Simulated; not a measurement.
# BaCuSi in the AlB2 type: phonon-mediated transition temperature, part 2 of 2

Wanted: λ, ω_log and Tc of BaCuSi in the AlB2 type. The cell shown first is a relaxed one, from steps not shown here.

DFT LDA, scalar-relativistic, plane waves, PAW; PAW set soft_1.

So far, coupling constant λ: step 2 (coupling and resistivity: q 3×3×2, k 6×6×4, scattering …) 0.515. Also log mean phonon energy ħω_log (meV): step 2 12.5.

The structure was built from a prototype and need not be the compound's stable phase.

## (3) Resistivity: scattering mesh 18×18×12

The next rung changes the scattering mesh, which samples the Fermi surface.

input.yaml reads:

```yaml
crystal:
  lattice:
    - [4.0589290087, -2.4877e-06, 0.0]
    - [-2.0294623499, 3.5151368775, 0.0]
    - [0.0, 0.0, 4.900324385]
  atoms:
    - { symbol: Ba, position: [0.0, 0.0, 0.0] }
    - { symbol: Si, position: [0.3333333333, 0.6666666667, 0.5] }
    - { symbol: Cu, position: [0.6666666667, 0.3333333333, 0.5] }
kpoints:
  mp_grid: { grid: [6, 6, 4] }
hamiltonian:
  xc: lda
  pseudopotentials: { kind: paw, paw: { folder: soft_1 }, xc_functional: pbe }
scf:
  occupations: { method: methfessel_paxton, width: 0.2 }
output:
  eigenvalues: true
phonons:
  method: dfpt
  qmesh: [3, 3, 2]
  temperatures: { t_max: 1000, t_step: 50 }
  qpath:
    path:
      - [[0.0, 0.0, 0.0], [0.5, 0.0, 0.0], [0.33333333, 0.33333333, 0.0], [0.0, 0.0, 0.0], [0.0, 0.0, 0.5], [0.5, 0.0, 0.5], [0.33333333, 0.33333333, 0.5], [0.0, 0.0, 0.5]]
      - [[0.5, 0.0, 0.5], [0.5, 0.0, 0.0]]
      - [[0.33333333, 0.33333333, 0.5], [0.33333333, 0.33333333, 0.0]]
    npoints: 10
  electrical_resistivity:
    mesh: [18, 18, 12]
    temperatures: [20.0, 50.0, 77.0, 100.0, 150.0, 200.0, 300.0, 400.0, 600.0, 800.0]
  superconductivity: { mesh: [18, 18, 12] }
```

Run with:

```bash
$ dft run input.yaml --threads 4 --pin off --max-ram 12288MiB --backend cpu --events-out ev --progress --plain --runs-dir out
```

Numbers of over 12 decimals in the logs are rounded to 6 here.

The log of the run:

```text
[...]
Crystal: 3 atoms, lattice volume = 69.916 Å³
Basis set: ecut = 420 eV, 1373 PW (Γ), exchange–correlation on 60×60×72 points (8 copies of the dense FFT grid, shifted against one another)
Bands: 21, of which v1, the nominal top of the filled ones, is band 17 counted from 1 (16 counted from 0)
Symmetry: 12 space group operations
k-points: 21 of 144 (time reversal used)
[...]
SCF iter   1: F=—  HF=-12963.152314 eV  |F-HF|=—  |Δ(HF+E_count)|=         —  Δρ=8.30e-1  dr2=4.19e2  ethr=3.10e-3  ⟨swp⟩=8.5  Hψ=2733  notcnv=0
[...]
SCF iter  15: F=-12944.919622 eV  HF=-12944.919622 eV  |F-HF|=3.64e-12  |Δ(HF+E_count)|=    0.00e0  S|Δr|=    0.00e0  Δρ=3.78e-8  dr2=1.16e-12  ethr=1.00e-12  ⟨swp⟩=8.2  Hψ=2373  notcnv=0
SCF 1 converged in 15 iterations: F = -12944.919622 eV  dr2 = 1.16e-12
[...]
NSCF: frozen V_eff on 21 k-points
[...]
SCF iter   1: F=—  HF=-12963.152314 eV  |F-HF|=—  |Δ(HF+E_count)|=         —  Δρ=8.30e-1  dr2=4.19e2  ethr=3.10e-3  ⟨swp⟩=8.5  Hψ=2733  notcnv=0
[...]
SCF iter  15: F=-12944.919622 eV  HF=-12944.919622 eV  |F-HF|=3.64e-12  |Δ(HF+E_count)|=    0.00e0  S|Δr|=    0.00e0  Δρ=3.81e-8  dr2=1.20e-12  ethr=1.00e-12  ⟨swp⟩=2.0  Hψ=866  notcnv=0
SCF 2 converged in 15 iterations: F = -12944.919622 eV  dr2 = 1.20e-12
[...]
SCF converged after 15 iterations
[...]
Free energy (F): -12944.919622 eV
[...]
Internal energy: -12944.912193 eV  (E = F + TS)
E sigma→0 (E₀):  -12944.917765 eV
Entropy (-TS):   -0.007428 eV (-2.476 meV/atom)
Fermi energy:    9.562780 eV
[...]
--- Band table (eV; the first three rows and the last of 21) ---
  k-point 0: bands = [... 13 lower, 6.6152, 9.4158, 10.0504, 10.6880, 10.6880, 12.7485, 14.3808, 14.3808]
  k-point 1: bands = [... 13 lower, 6.6107, 7.9265, 10.9974, 10.9974, 11.2730, 13.1216, 13.1353, 13.1353]
  k-point 2: bands = [... 13 lower, 6.7191, 6.7654, 11.5638, 11.5638, 12.2253, 12.5296, 12.5296, 12.8776]
  k-point 20: bands = [... 13 lower, 6.6633, 6.9192, 8.2641, 9.6095, 10.8356, 14.3720, 14.8877, 15.0966]
[...]
ASR residual: 1.001e-5 → 0.000e0 eV/Å²; symmetrization residual: 3.093e-7 eV/Å²
  ASR residual per site (eV/Å²): 1.00e-5 4.71e-6 5.26e-6
  Γ frequencies (cm⁻¹): 0.00 0.00 0.00 105.76 105.76 113.62 177.48 283.90 283.90
--- Phonons (arbitrary-q DFPT): 6 irreducible q on the 3×3×2 mesh ---
[...]
interpolated dispersion: 93 rows × 9 modes
[...]
--- Electrical resistivity: potentials and phonons of a 3×3×2 supercell ---
[...]
at the Fermi level of each mesh (of a tensor a third of its trace):
[...]
18×18×12                     1.2138              4.3259    0.5281    0.6112          12.470
          9×9×6                     0.9685              4.1262    0.4338    0.4950          13.034
  resistivity on the deck's mesh, µΩ·cm:
[...]
20.00     4.5739e-1              no     9.2691e-2     9.2691e-2      1.1868e0       6.8951e-1         5.5297e-1
     50.00      7.0906e0              no      1.7220e0      1.7220e0      1.7828e1        8.0774e0          7.2344e0
     77.00      1.6542e1              no      4.2651e0      4.2651e0      4.1096e1        1.7646e1          1.6611e1
    100.00      2.5233e1              no      6.6836e0      6.6836e0      6.2332e1        2.6347e1          2.5231e1
    150.00      4.4026e1              no      1.1976e1      1.1976e1      1.0813e2        4.5221e1          4.3879e1
    200.00      6.1609e1              no      1.6924e1      1.6924e1      1.5098e2        6.3305e1          6.1339e1
    300.00      9.2902e1              no      2.5633e1      2.5633e1      2.2744e2        9.7255e1          9.2416e1
    400.00      1.2054e2              no      3.3271e1      3.3271e1      2.9508e2        1.2915e2          1.1983e2
    600.00      1.6954e2              no      4.7124e1      4.7124e1      4.1437e2        1.8803e2          1.6830e2
    800.00      2.1343e2              no      6.0179e1      6.0179e1      5.1994e2        2.4136e2          2.1157e2
[...]
vibrations of 18 cells: unjudged by the run; compare a larger repeat
[...]
--- Superconductivity: potentials and phonons of a 3×3×2 supercell ---
           mesh         λ    ħω_log (meV)  μ* declared at (meV)
       18×18×12    0.5281          12.470               16.574
          9×9×6    0.4338          13.034               17.598
  λ by the species' shares of the modes' patterns: Ba 0.2332, Si 0.1421, Cu 0.1527
[...]
0.08      2.788         2.868         2.579         2.610         2.939         2.971          2.962
      0.10      2.165         2.221         1.943         1.960         2.274         2.289          2.286
      0.12      1.621         1.659         1.414         1.420         1.712         1.713          1.716
      0.13      1.380         1.411         1.189         1.190         1.469         1.464          1.469
      0.14      1.160         1.185         0.989         0.985         1.249         1.240          1.247
      0.16      0.785         0.801         0.659         0.648         0.880         0.863          0.873
      0.20      0.284         0.289         0.242         0.228         0.383         0.361          0.373
[...]
vibrations of 18 cells: unjudged by the run; compare a larger repeat
[...]
```

It took 9.9 min on 4 threads of Arm Neoverse V2, shared host; peak memory 5.7 GiB; 39 min of CPU time.

Numbers from this step:

```
resistivity at 300 K                 : 92.9 μΩ cm, mean of the axes
coupling constant λ                  : 0.5281
density of states at the Fermi level : 1.214 states/eV a spin and cell
log mean phonon energy ħω_log        : 12.47 meV
transport coupling constant λ_tr     : 0.6338, 0.6338, 0.566 (xx, yy, zz)
Drude plasma energy                  : 5.168, 5.168, 1.647 eV (xx, yy, zz)
resistivity times mean free path     : 11.23, 11.23, 64.26 × 10⁻¹⁶ Ω m² (xx, yy, zz)
second-moment phonon energy ħω₂      : 16.57 meV
```

Transition temperatures:

```
  μ*  McMillan Tc (K)  Allen–Dynes Tc (K)  isotropic Fermi-surface Tc (K)  isotropic full bandwidth Tc (K)  anisotropic Fermi-surface Tc (K)  anisotropic full bandwidth Tc (K)  anisotropic narrow window Tc (K)
0.08             2.79                2.87                            2.58                             2.61                              2.94                               2.97                              2.96
 0.1             2.16                2.22                            1.94                             1.96                              2.27                               2.29                              2.29
0.12             1.62                1.66                            1.41                             1.42                              1.71                               1.71                              1.72
0.13             1.38                1.41                            1.19                             1.19                              1.47                               1.46                              1.47
0.14             1.16                1.19                           0.989                            0.985                              1.25                               1.24                              1.25
0.16            0.785               0.801                           0.659                            0.648                              0.88                              0.863                             0.873
 0.2            0.284               0.289                           0.242                            0.228                             0.383                              0.361                             0.373
```

The Eliashberg function α²F has structure finer than the step of the table below, so its rows give means over 1 meV, whole bins alone (the curve runs from 0.147 to 37.4 meV). Peaks (meV: height): α²F 8.4: 0.434, 13.0: 0.473, 13.6: 0.832, 21.3: 0.522, 33.0: 0.412, 37.1: 0.351; α²F tr 8.4: 0.360, 13.0: 0.654, 13.6: 0.913, 21.3: 0.807, 33.0: 0.901, 36.8: 0.665.

The Eliashberg function α²F by phonon energy; means over each step:

```
phonon energy (meV)      α²F   α²F tr
                  1   4.8e-4   1.6e-4
                  2  0.00274   0.0017
                  3  0.00659  0.00595
                  4   0.0112   0.0114
                  5   0.0182   0.0196
                  6   0.0293   0.0324
                  7   0.0831   0.0713
                  8    0.365    0.241
                  9    0.230    0.209
                 10    0.151    0.158
                 11    0.110    0.154
                 12   0.0960    0.146
                 13    0.376    0.516
                 14    0.321    0.366
                 15   0.0170   0.0200
                 16   0.0173   0.0224
                 17   0.0194   0.0267
                 18   0.0243   0.0357
                 19   0.0404   0.0649
                 20    0.161    0.220
                 21    0.399    0.540
                 22    0.357    0.502
                 23    0.133    0.131
                 24   0.0355   0.0249
                 25   0.0141  0.00387
                 26        0        0
                 27        0        0
                 28        0        0
                 29        0        0
                 30        0        0
                 31        0        0
                 32   0.0183   0.0401
                 33    0.285    0.605
                 34    0.104    0.196
                 35   0.0677    0.119
                 36   0.0676   0.0859
```

The Eliashberg function α²F has structure finer than the step of the table below, so its rows give means over 1 meV, whole bins alone (the curve runs from 0.147 to 37.4 meV). Peaks (meV: height): α²F 8.4: 0.434, 13.0: 0.473, 13.6: 0.832, 21.3: 0.522; Ba 8.4: 0.371, 13.6: 0.150, 21.3: 0.0463; Si 21.3: 0.451, 33.0: 0.387, 37.1: 0.273; Cu 13.0: 0.376, 13.6: 0.639, 20.7: 0.218, 36.8: 0.0785.

Table of Eliashberg function α²F by phonon energy; means over each step:

```
phonon energy (meV)      α²F       Ba       Si       Cu
                  1   4.8e-4   2.9e-4   4.2e-5   1.5e-4
                  2  0.00274  0.00167   3.3e-4   7.7e-4
                  3  0.00659  0.00410   7.9e-4  0.00176
                  4   0.0112  0.00718  0.00126  0.00278
                  5   0.0182   0.0122  0.00192  0.00408
                  6   0.0293   0.0208  0.00273  0.00573
                  7   0.0831   0.0667  0.00803  0.00829
                  8    0.365    0.309   0.0366   0.0196
                  9    0.230    0.205   0.0129   0.0124
                 10    0.151    0.134  0.00414   0.0130
                 11    0.110   0.0871  0.00489   0.0182
                 12   0.0960   0.0309   0.0132   0.0519
                 13    0.376   0.0529   0.0339    0.289
                 14    0.321   0.0529   0.0176    0.250
                 15   0.0170  0.00311  0.00213   0.0118
                 16   0.0173  0.00197  0.00271   0.0126
                 17   0.0194  0.00134  0.00297   0.0151
                 18   0.0243  0.00101  0.00333   0.0199
                 19   0.0404  0.00109  0.00446   0.0349
                 20    0.161  0.00201   0.0171    0.142
                 21    0.399   0.0231    0.281   0.0949
                 22    0.357   0.0353    0.318  0.00331
                 23    0.133  0.00858    0.123   6.6e-4
                 24   0.0355   8.6e-4   0.0345   1.1e-4
                 25   0.0141   1.4e-4   0.0139   4.2e-5
                 26        0        0        0        0
                 27        0        0        0        0
                 28        0        0        0        0
                 29        0        0        0        0
                 30        0        0        0        0
                 31        0        0        0        0
                 32   0.0183   2.7e-4   0.0168  0.00118
                 33    0.285  0.00355    0.265   0.0167
                 34    0.104   9.3e-4   0.0907   0.0122
                 35   0.0677   4.1e-4   0.0559   0.0114
                 36   0.0676   2.2e-4   0.0525   0.0149
```

Anisotropic full-bandwidth solution, weighted at the Fermi level. Gaps:

```
 mu*  T (K)  mean gap (meV)  5 % (meV)  95 % (meV)  mean Z
 0.1  0.572           0.332      0.223       0.421    1.52
 0.1   1.14           0.316      0.212       0.401    1.52
 0.1   1.72           0.254      0.171       0.322    1.52
 0.1   2.06           0.172      0.116       0.217    1.53
0.13  0.366           0.208      0.131       0.269    1.53
0.13  0.732           0.198      0.125       0.255    1.53
0.13    1.1           0.159        0.1       0.204    1.53
0.13   1.32           0.108     0.0676       0.137    1.53
0.16  0.216           0.121     0.0696       0.157    1.53
0.16  0.431           0.114     0.0659       0.149    1.53
0.16  0.647          0.0918     0.0529       0.119    1.53
0.16  0.776           0.062     0.0357      0.0799    1.53
```

The dTc/da2F by phonon energy:

```
phonon energy (meV)  dTc/da2F (K/meV)
                  1                 -
                  2              5.18
                  3              4.42
                  4              3.84
                  5              3.39
                  6              3.03
                  7              2.74
                  8              2.50
                  9              2.29
                 10              2.11
                 11              1.96
                 12              1.82
                 13              1.70
                 14              1.60
                 15              1.51
                 16              1.42
                 17              1.35
                 18              1.27
                 19              1.21
                 20              1.16
                 21              1.10
                 22              1.05
                 23              1.01
                 24             0.965
                 25             0.925
                 26             0.888
                 27             0.854
                 28             0.822
                 29             0.792
                 30             0.764
                 31             0.737
                 32             0.713
                 33             0.689
                 34             0.666
                 35             0.645
                 36             0.625
                 37             0.606
```

The share of the Fermi-level states by lambda of a state:

```
lambda of a state  share of the Fermi-level states
            0.349                              0.1
            0.387                           0.0477
            0.424                           0.0643
            0.462                           0.0669
            0.499                            0.122
            0.536                            0.136
            0.574                            0.197
            0.611                            0.155
            0.649                           0.0548
            0.686                           0.0294
            0.723                           0.0259
            0.761                           9.0e-4
            0.798                                0
            0.836                                0
            0.873                           1.0e-4
            0.910                                0
            0.948                                0
            0.985                                0
            1.020                                0
            1.060                                0
            1.100                                0
            1.130                                0
            1.170                                0
            1.210                                0
```

## (4) Outcome

```
meshes                                 : q 3×3×2, k 6×6×4, scattering 18×18×12
coupling constant λ                    : 0.528
log mean phonon energy ħω_log          : 12.5 meV
Allen–Dynes Tc at μ* = 0.1             : 2.22 K
Allen–Dynes Tc at μ* = 0.13            : 1.41 K
anisotropic Eliashberg Tc at μ* = 0.1  : 2.29 K
anisotropic Eliashberg Tc at μ* = 0.13 : 1.46 K
```

In words: In the last run (LDA, q 3×3×2, k 6×6×4, scattering 18×18×12), with λ = 0.53 and ħω_log = 12.5 meV, Tc at μ* = 0.13 is 1.4 K by McMillan's formula, 1.4 K by Allen and Dynes's and 1.5 K by the anisotropic Eliashberg equations. Raising μ* from 0.10 to 0.16 lowers the Allen–Dynes value from 2.2 to 0.80 K. The mean gap at a quarter of Tc gives 2Δ/k_B Tc = 3.31, against 3.53 in weak-coupling theory. The gap spreads from 0.13 to 0.27 meV over nine tenths of the Fermi surface. By the run's own test λ is not converged in the fine mesh: it moves by 18 % between the two finest, and by up to 196 % in the other runs. The run's transport test calls it not converged in the mesh; ρ(300 K) moves by 36 % in the component that moves most. These meshes are coarse. Over the runs, λ takes the values 0.515 and 0.528, in the order shown. The structure is a hand-built model. The compound is a prototype filled by a generator; whether it can be made, and whether it orders so, was not tested. μ* is a typed number, phonons are harmonic, and spin fluctuations are left out; at μ* = 0.13 McMillan's formula turns 1 % in λ into about 4.6 % in Tc.

[Logs are printed without paths, hosts, clocks, repeated set-up lines and the standing remarks that a program may print on its own settings, such as how far it seeks lower states.]

[Hosts, paths, dates, database ids (printed as entryN), source tags and the programs' standing remarks are cut or masked in the printed files.]
